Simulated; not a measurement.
# Mo(110) film, 1 layer, flat: channels in plane against thickness

Aim: the ballistic channels of flat films against thickness, first Mo(110) film, 1 layer, flat.

Calculated with an electronic-structure code; plane-wave DFT, PBE, PAW files; ballistic transport by layer matching (Landauer), zero bias.

## 1. Starting point

The cell holds 2 atoms: 2 Mo. Cell: a = 11.000 Å, b = 3.147 Å, c = 4.451 Å, α = 90.0°, β = 90.0°, γ = 90.0°. It derives from Mo. Vacuum lies along a. The structure's axis is c.

Coordinates:

```cif
data_structure
_symmetry_space_group_name_H-M 'P 1'
_symmetry_Int_Tables_number 1
_cell_length_a 11.0000
_cell_length_b 3.1470
_cell_length_c 4.4505
_cell_angle_alpha 90.000
_cell_angle_beta 90.000
_cell_angle_gamma 90.000
_cell_volume 154.06
loop_
_atom_site_label
_atom_site_type_symbol
_atom_site_fract_x
_atom_site_fract_y
_atom_site_fract_z
_atom_site_occupancy
Mo1 Mo 0.40909 0.00000 0.00000 1
Mo2 Mo 0.40909 0.50000 0.50000 1
```

## 2. With 1 layer

Vacuum lies along the first vector, which takes one k-point, and the current runs in the film's plane. One period is a perfect wire, so its channels are the result. Energies from -0.27 to 0.27 eV in steps of 0.036 eV cover the slope of the Fermi function at 300 K, so the program can form a conductance.

Contents of input.yaml:

```yaml
crystal:
  lattice:
    - [11.0, 0.0, 0.0]
    - [0.0, 3.147, 0.0]
    - [0.0, 0.0, 4.4505300808]
  atoms:
    - { symbol: Mo, position: [0.4090909091, 0.0, 0.0] }
    - { symbol: Mo, position: [0.4090909091, 0.5, 0.5] }
kpoints:
  mp_grid: { grid: [1, 13, 9] }
hamiltonian:
  xc: pbe
scf:
  occupations: { method: fermi_dirac, width: 0.1 }
output:
  transmission:
    leads: [[0, 0]]
    kmesh: [1, 40]
    e_range: [-0.27, 0.27]
    de: 0.036
```

Command:

```bash
dft run input.yaml --threads 4 --pin off --max-ram 8192MiB --backend cpu --events-out ev --progress --plain --runs-dir out
```

Numbers of over 12 decimals in the logs are rounded to 6 here.

The program printed:

```text
Engine: dft, aarch64-unknown-linux-gnu
Pseudopotentials: kind: paw
Pseudopotential: Mo, paw, valence charge 14, recommended cutoff 420 eV (normal), Mo.paw
Functional definition: PBE
  parameter kappa = 0.804
  parameter beta = 0.066725
  exchange = pbe_x(kappa = kappa, mu = beta*pi^2/3)
  correlation = pbe_c(beta = beta)
Crystal: 2 atoms, lattice volume = 154.064 Å³
Basis set: ecut = 420 eV, 3021 PW (Γ)
Bands: 18, of which v1, the nominal top of the filled ones, is band 14 counted from 1 (13 counted from 0)
Symmetry: 16 space group operations
Space group: Cmmm (ITA 65), of the structure as read, at distance tolerance 5.4e-5 Å
k-points: 35 of 117
Non-local potential: Mo, projectors of the file, l = 0: 3, l = 1: 2, l = 2: 2, l = 3: 1
PAW form: soft (Blöchl's): semilocal exchange-correlation on the pseudo side does not see the compensation charge
PAW one-centre angular grid: Mo, 590 points (default); XC on 64 Gauss nodes
Initial density: superposition of atomic densities (neutral atoms: chi_scale 0, normalization atom), corrected by the library's trained network
Initial wavefunctions: pseudopotential atomic-orbital guess
Functional: x = pbe(κ = 0.804, μ = 0.219515), c = pbe(β = 0.066725)
SCF iter   1: F=—  HF=-9906.383964 eV  |F-HF|=—  |Δ(HF+E_count)|=         —  Δρ=3.59e-3  dr2=1.64e-2  ethr=1.77e-3  ⟨swp⟩=6.3  Hψ=6679  notcnv=0
automatic band count: the SCF goes on with 22 bands, as 18 were too few: the levels above may hold too much charge
preconditioner: auto → LDOS  [metal: Δε(μ)=0.020 eV  Ē_g=4.256 eV  σ=0.100 eV  W_gap=0.05  n_scr=18 (ndim 8)  ℏωp=10.4 eV  f_vac=0.590  D(μ)=4.38/eV (n_scr^D=26)  β→1.0]
SCF iter   2: F=—  HF=-9906.385991 eV  |F-HF|=—  |Δ(HF+E_count)|=   2.03e-3  Δρ=1.59e-3  dr2=2.50e-3  ethr=5.86e-5  ⟨swp⟩=2.8  Hψ=1802  notcnv=0
SCF iter   3: F=—  HF=-9906.385846 eV  |F-HF|=—  |Δ(HF+E_count)|=   1.44e-4  Δρ=4.31e-4  dr2=5.81e-4  ethr=8.95e-6  ⟨swp⟩=3.0  Hψ=1469  notcnv=0
SCF iter   4: F=—  HF=-9906.385789 eV  |F-HF|=—  |Δ(HF+E_count)|=   5.75e-5  Δρ=1.41e-4  dr2=6.87e-5  ethr=2.07e-6  ⟨swp⟩=1.4  Hψ=839  notcnv=0
SCF iter   5: F=—  HF=-9906.385782 eV  |F-HF|=—  |Δ(HF+E_count)|=   6.80e-6  Δρ=5.26e-5  dr2=4.78e-6  ethr=2.45e-7  ⟨swp⟩=2.3  Hψ=971  notcnv=0
SCF iter   6: F=—  HF=-9906.385781 eV  |F-HF|=—  |Δ(HF+E_count)|=   1.12e-6  Δρ=7.86e-6  dr2=1.45e-7  ethr=1.71e-8  ⟨swp⟩=2.7  Hψ=1276  notcnv=0
SCF iter   7: F=-9906.385781 eV  HF=-9906.385781 eV  |F-HF|=5.32e-9  |Δ(HF+E_count)|=   1.37e-7  Δρ=1.38e-6  dr2=1.99e-9  ethr=3.57e-10  ⟨swp⟩=5.1  Hψ=2298  notcnv=0
SCF 1 converged in 7 iterations: F = -9906.385781 eV  dr2 = 1.99e-9
  greatest PAW one-centre occupation: 0.998 electrons in one spin orbital (limit 2), on the Mo atom at site 1 (counted from 0), in its partial waves of l = 0
transmission: 24 of 168 steps passed
transmission: 40 of 168 steps passed
[...]
transmission: 168 of 168 steps passed
SCF converged after 7 iterations
Free energy (F): -9906.385781 eV
Harris-Foulkes:  -9906.385781 eV  (|F-HF|=5.32e-9)
Internal energy: -9906.241745 eV  (E = F + TS)
E sigma→0 (E₀):  -9906.313763 eV
Entropy (-TS):   -0.144036 eV (-72.018 meV/atom)
Fermi energy:    0.458136 eV
--- Per-component energies (eV) ---
  E_band       = -670.532519
  E_kinetic    = 868.781619
  E_local      = -8449.082094  (includes V_loc(G=0)·N_el)
  E_nonlocal   = 289.562310
  E_hartree    = 3677.285027
  E_xc         = -358.068733
  E_vxc        = -445.862393  (∫ρ·V_xc dr)
  E_paw        = -6402.996874  (= ΣΔE_a)
  E_vpaw       = -288.504493  (= ΣTr[D̂ρ^β])
  E_aug_tail   = 0.000086  (compensation charges beyond the density's cutoff)
  E_ewald      = 468.276913
  E_smearing   = -0.144036  (= −TS)
  E_closure    = -0.000000  (closes the sum)
  Σ components = -9906.385781   (vs F -9906.385781, Δ=0.00e0)
--- Band table (eV; the first three rows and the last of 35) ---
  k-point 0: bands = [... 10 lower, -1.5401, -1.5185, -0.8504, 0.7105, 1.2810, 1.6339, 2.1032, 2.3016, ... 4 higher]
  k-point 1: bands = [... 10 lower, -1.4675, -1.4074, -0.7899, 0.7517, 1.0909, 1.5395, 1.8939, 2.2448, ... 4 higher]
  k-point 2: bands = [... 10 lower, -1.3156, -1.0141, -0.6120, 0.6659, 0.8720, 1.2765, 1.3554, 2.0852, ... 4 higher]
  k-point 34: bands = [... 10 lower, -1.7390, -1.7197, 0.9427, 0.9950, 2.2498, 2.3607, 2.3896, 2.6983, ... 4 higher]
--- Transmission ---
  basis      : 311 plane waves across, 8 finite elements along
  points     : 21, standing for a mesh of 1 x 40
  filling    : by the input's occupations and mesh, since the crystals that have channels conduct as metals do. If one of these is a semiconductor, that mesh has misplaced its level
  energies   : 16 from -0.270000 to 0.270000 eV about the Fermi level, 0.036000 eV apart; the leads are filled to 0.000000 eV, and channels, transmission and decay are at 0.018000 eV
  crystal 0  : Mo2, at the sites [0, 0], period 4.4505 Å: whole cells are its period
    offset         : up to 0.0000 Å between an atom of the period and one for which it stands
    filled         : 10.4 meV under the level at which it is neutral
    channels       : 3.425000e0 a spin
    conductance    : 7.6855e14 S/m² at 300 K; may be off by some 0.0 % by where its bands' edges are placed, 7.6 % from the k-mesh, 0.3 % from the distance to neutral
```

Run time: 15 min. Hardware: 4 threads of Arm Neoverse N1, shared host; peak memory 1 GiB.

The column dr2 measures how far the density is from self-consistency, as an energy; F and HF (Harris–Foulkes) agree once it is small.

This step gave:

| Quantity | Value |
| --- | --- |
| free energy | -9906.3858 eV |
| energy at zero smearing | -9906.3138 eV |
| Fermi energy | 0.4581 eV |
| cell area | 34.62 Å² |
| estimated errors of the lead's conductance | 0, 7.6, 0.3 % (band edges, k-mesh, distance from neutral) |
| lead conductance per cell | 3.434 G₀ |

Per spin. Open channels, zone mean, lead against energy, zero at the Fermi level:

```csv
energy (eV),"open channels, zone mean, lead"
-0.270,3.12
-0.234,3.12
-0.198,3.23
-0.162,3.23
-0.126,3.38
-0.090,3.38
-0.054,3.42
-0.018,3.38
0.018,3.42
0.054,3.52
0.090,3.62
0.126,3.58
0.162,3.67
0.198,3.67
0.234,3.77
0.270,3.9
```

The program's largest error estimate for it is 7.6 %, from the k-mesh.

## 3. With 2 layers, thickness 4.451 A

The film grows to 2 layers.

System of this step: Mo(110) film, 2 layers, flat. The cell holds 4 atoms: 4 Mo. Its edges and angles: a = 13.225 Å, b = 3.147 Å, c = 4.451 Å, α = 90.0°, β = 90.0°, γ = 90.0°. It derives from Mo. Vacuum lies along a. The structure's axis is c.

input.yaml, the sections that differ from step 2:

```yaml
crystal:
  lattice:
    - [13.2252650404, 0.0, 0.0]
    - [0.0, 3.147, 0.0]
    - [0.0, 0.0, 4.4505300808]
  atoms:
    - { symbol: Mo, position: [0.3402578312, 0.0, 0.0] }
    - { symbol: Mo, position: [0.3402578312, 0.5, 0.5] }
    - { symbol: Mo, position: [0.508516466, 0.5, 0.0] }
    - { symbol: Mo, position: [0.508516466, 0.0, 0.5] }
# kpoints, hamiltonian, scf, output: as in step 2
```

The program printed:

```text
[...]
Crystal: 4 atoms, lattice volume = 185.231 Å³
Basis set: ecut = 420 eV, 3645 PW (Γ)
Bands: 34, of which v1, the nominal top of the filled ones, is band 28 counted from 1 (27 counted from 0)
Symmetry: 16 space group operations
[...]
k-points: 35 of 117
[...]
k-point 34: bands = [... 24 lower, 4.3797, 4.3850, 4.5022, 4.5770, 5.8135, 5.8510, 6.0798, 6.1684, ... 8 higher]
--- Transmission ---
  basis      : 371 plane waves across, 8 finite elements along
  points     : 21, standing for a mesh of 1 x 40
[...]
crystal 0  : Mo4, at the sites [0, 0], period 4.4505 Å: whole cells are its period
[...]
filled         : 19.5 meV under the level at which it is neutral
    channels       : 3.675000e0 a spin
[...]
[key lines of the parts left out:]
SCF converged after 7 iterations
Free energy (F): -19819.168091 eV
Fermi energy:    4.212290 eV
```

The job ended after 13 min (4 threads; peak memory 1.5 GiB).

This step gave:

```
free energy                                : -19819.1681 eV
energy at zero smearing                    : -19819.0849 eV
Fermi energy                               : 4.212 eV
cell area                                  : 41.62 Å²
estimated errors of the lead's conductance : 0, 10.1, 0.9 % (band edges, k-mesh, distance from neutral)
lead conductance per cell                  : 3.557 G₀
```

Per spin. Table of open channels, zone mean, lead by energy, zero at the Fermi level:

```csv
energy (eV),"open channels, zone mean, lead"
-0.270,3.08
-0.234,3.23
-0.198,3.33
-0.162,3.33
-0.126,3.23
-0.090,3.48
-0.054,3.38
-0.018,3.48
0.018,3.67
0.054,3.67
0.090,3.58
0.126,3.62
0.162,3.58
0.198,3.55
0.234,3.65
0.270,3.55
```

The lead conductance per cell is 3.56 G₀, 3.6 % over the 3.43 G₀ of the last finished run, within the error estimates, leads' steps apart, of 7.6 and 10 %.

## 4. With 3 layers, thickness 6.676 A

The film grows to 3 layers.

System of this step: Mo(110) film, 3 layers, flat. The cell holds 6 atoms: 6 Mo. Cell: a = 15.451 Å, b = 3.147 Å, c = 4.451 Å, α = 90.0°, β = 90.0°, γ = 90.0°. It derives from Mo. Vacuum lies along a. The structure's axis is c.

input.yaml, the sections that differ from step 3:

```yaml
crystal:
  lattice:
    - [15.4505300808, 0.0, 0.0]
    - [0.0, 3.147, 0.0]
    - [0.0, 0.0, 4.4505300808]
  atoms:
    - { symbol: Mo, position: [0.2912521432, 0.0, 0.0] }
    - { symbol: Mo, position: [0.2912521432, 0.5, 0.5] }
    - { symbol: Mo, position: [0.4352773015, 0.5, 0.0] }
    - { symbol: Mo, position: [0.4352773015, 0.0, 0.5] }
    - { symbol: Mo, position: [0.5793024598, 0.0, 0.0] }
    - { symbol: Mo, position: [0.5793024598, 0.5, 0.5] }
# kpoints, hamiltonian, scf, output: as in step 3
```

The program printed:

```text
[...]
Crystal: 6 atoms, lattice volume = 216.397 Å³
Basis set: ecut = 420 eV, 4251 PW (Γ)
Bands: 51, of which v1, the nominal top of the filled ones, is band 42 counted from 1 (41 counted from 0)
Symmetry: 16 space group operations
[...]
k-points: 35 of 117
[...]
k-point 34: bands = [... 38 lower, 6.7830, 6.8221, 7.5908, 7.7942, 8.1835, 8.3090, 8.3208, 8.3820, ... 5 higher]
--- Transmission ---
  basis      : 429 plane waves across, 8 finite elements along
  points     : 21, standing for a mesh of 1 x 40
[...]
crystal 0  : Mo6, at the sites [0, 0], period 4.4505 Å: whole cells are its period
[...]
filled         : 5.0 meV under the level at which it is neutral
    channels       : 4.375000e0 a spin
[...]
[key lines of the parts left out:]
SCF converged after 7 iterations
Free energy (F): -29731.104628 eV
Fermi energy:    6.598933 eV
```

It took 27 min on 4 threads; peak memory 2 GiB; 85 min of CPU time.

This step gave:

| Item | Value |
| --- | --- |
| free energy | -29731.1046 eV |
| energy at zero smearing | -29731.0018 eV |
| Fermi energy | 6.599 eV |
| cell area | 48.62 Å² |
| estimated errors of the lead's conductance | 0, 6.3, 0.3 % (band edges, k-mesh, distance from neutral) |
| lead conductance per cell | 4.513 G₀ |

Per spin. Open channels, zone mean, lead against energy, zero at the Fermi level:

```
energy (eV)  open channels, zone mean, lead
     -0.270                            4.67
     -0.234                             4.7
     -0.198                            4.75
     -0.162                            4.72
     -0.126                            4.78
     -0.090                            4.72
     -0.054                            4.62
     -0.018                            4.53
      0.018                            4.38
      0.054                            4.33
      0.090                            4.38
      0.126                            4.28
      0.162                             4.2
      0.198                             4.1
      0.234                            4.35
      0.270                             4.4
```

The lead conductance per cell is 4.51 G₀, 27 % over the 3.56 G₀ of the last finished run.

## 5. With 4 layers, thickness 8.901 A

The film grows to 4 layers.

System of this step: Mo(110) film, 4 layers, flat. The cell holds 8 atoms: 8 Mo. Cell: a = 17.676 Å, b = 3.147 Å, c = 4.451 Å, α = 90.0°, β = 90.0°, γ = 90.0°. It derives from Mo. Vacuum lies along a. The structure's axis is c.

input.yaml, the sections that differ from step 4:

```yaml
crystal:
  lattice:
    - [17.6757951212, 0.0, 0.0]
    - [0.0, 3.147, 0.0]
    - [0.0, 0.0, 4.4505300808]
  atoms:
    - { symbol: Mo, position: [0.2545854356, 0.0, 0.0] }
    - { symbol: Mo, position: [0.2545854356, 0.5, 0.5] }
    - { symbol: Mo, position: [0.3804787844, 0.5, 0.0] }
    - { symbol: Mo, position: [0.3804787844, 0.0, 0.5] }
    - { symbol: Mo, position: [0.5063721332, 0.0, 0.0] }
    - { symbol: Mo, position: [0.5063721332, 0.5, 0.5] }
    - { symbol: Mo, position: [0.632265482, 0.5, 0.0] }
    - { symbol: Mo, position: [0.632265482, 0.0, 0.5] }
# kpoints, hamiltonian, scf, output: as in step 4
```

The program printed:

```text
[...]
Crystal: 8 atoms, lattice volume = 247.564 Å³
Basis set: ecut = 420 eV, 4855 PW (Γ)
Bands: 68, of which v1, the nominal top of the filled ones, is band 56 counted from 1 (55 counted from 0)
Symmetry: 16 space group operations
[...]
k-points: 35 of 117
[...]
k-point 34: bands = [... 52 lower, 9.0879, 9.2922, 9.4770, 9.5661, 9.7112, 9.9124, 9.9819, 9.9829, ... 20 higher]
--- Transmission ---
  basis      : 497 plane waves across, 8 finite elements along
  points     : 21, standing for a mesh of 1 x 40
[...]
crystal 0  : Mo8, at the sites [0, 0], period 4.4505 Å: whole cells are its period
[...]
filled         : 0.1 meV under the level at which it is neutral
    channels       : 5.375000e0 a spin
[...]
[key lines of the parts left out:]
SCF converged after 8 iterations
Free energy (F): -39643.276111 eV
Fermi energy:    8.484011 eV
```

Elapsed: 41 min, on 4 threads; peak memory 2.7 GiB; 2.5 h of CPU time.

Numbers from this step:

* free energy: -39643.2761 eV
* energy at zero smearing: -39643.1499 eV
* Fermi energy: 8.484 eV
* cell area: 55.63 Å²
* estimated errors of the lead's conductance: 0, 4.4, 0 % (band edges, k-mesh, distance from neutral)
* lead conductance per cell: 5.353 G₀

(Continued in part 2 of 2.)

[Logs are printed without paths, hosts, clocks, repeated set-up lines and the standing remarks that a program may print on its own settings, such as how far it seeks lower states.]

[Hosts, paths, dates, database ids (printed as entryN), source tags and the programs' standing remarks are cut or masked in the printed files.]
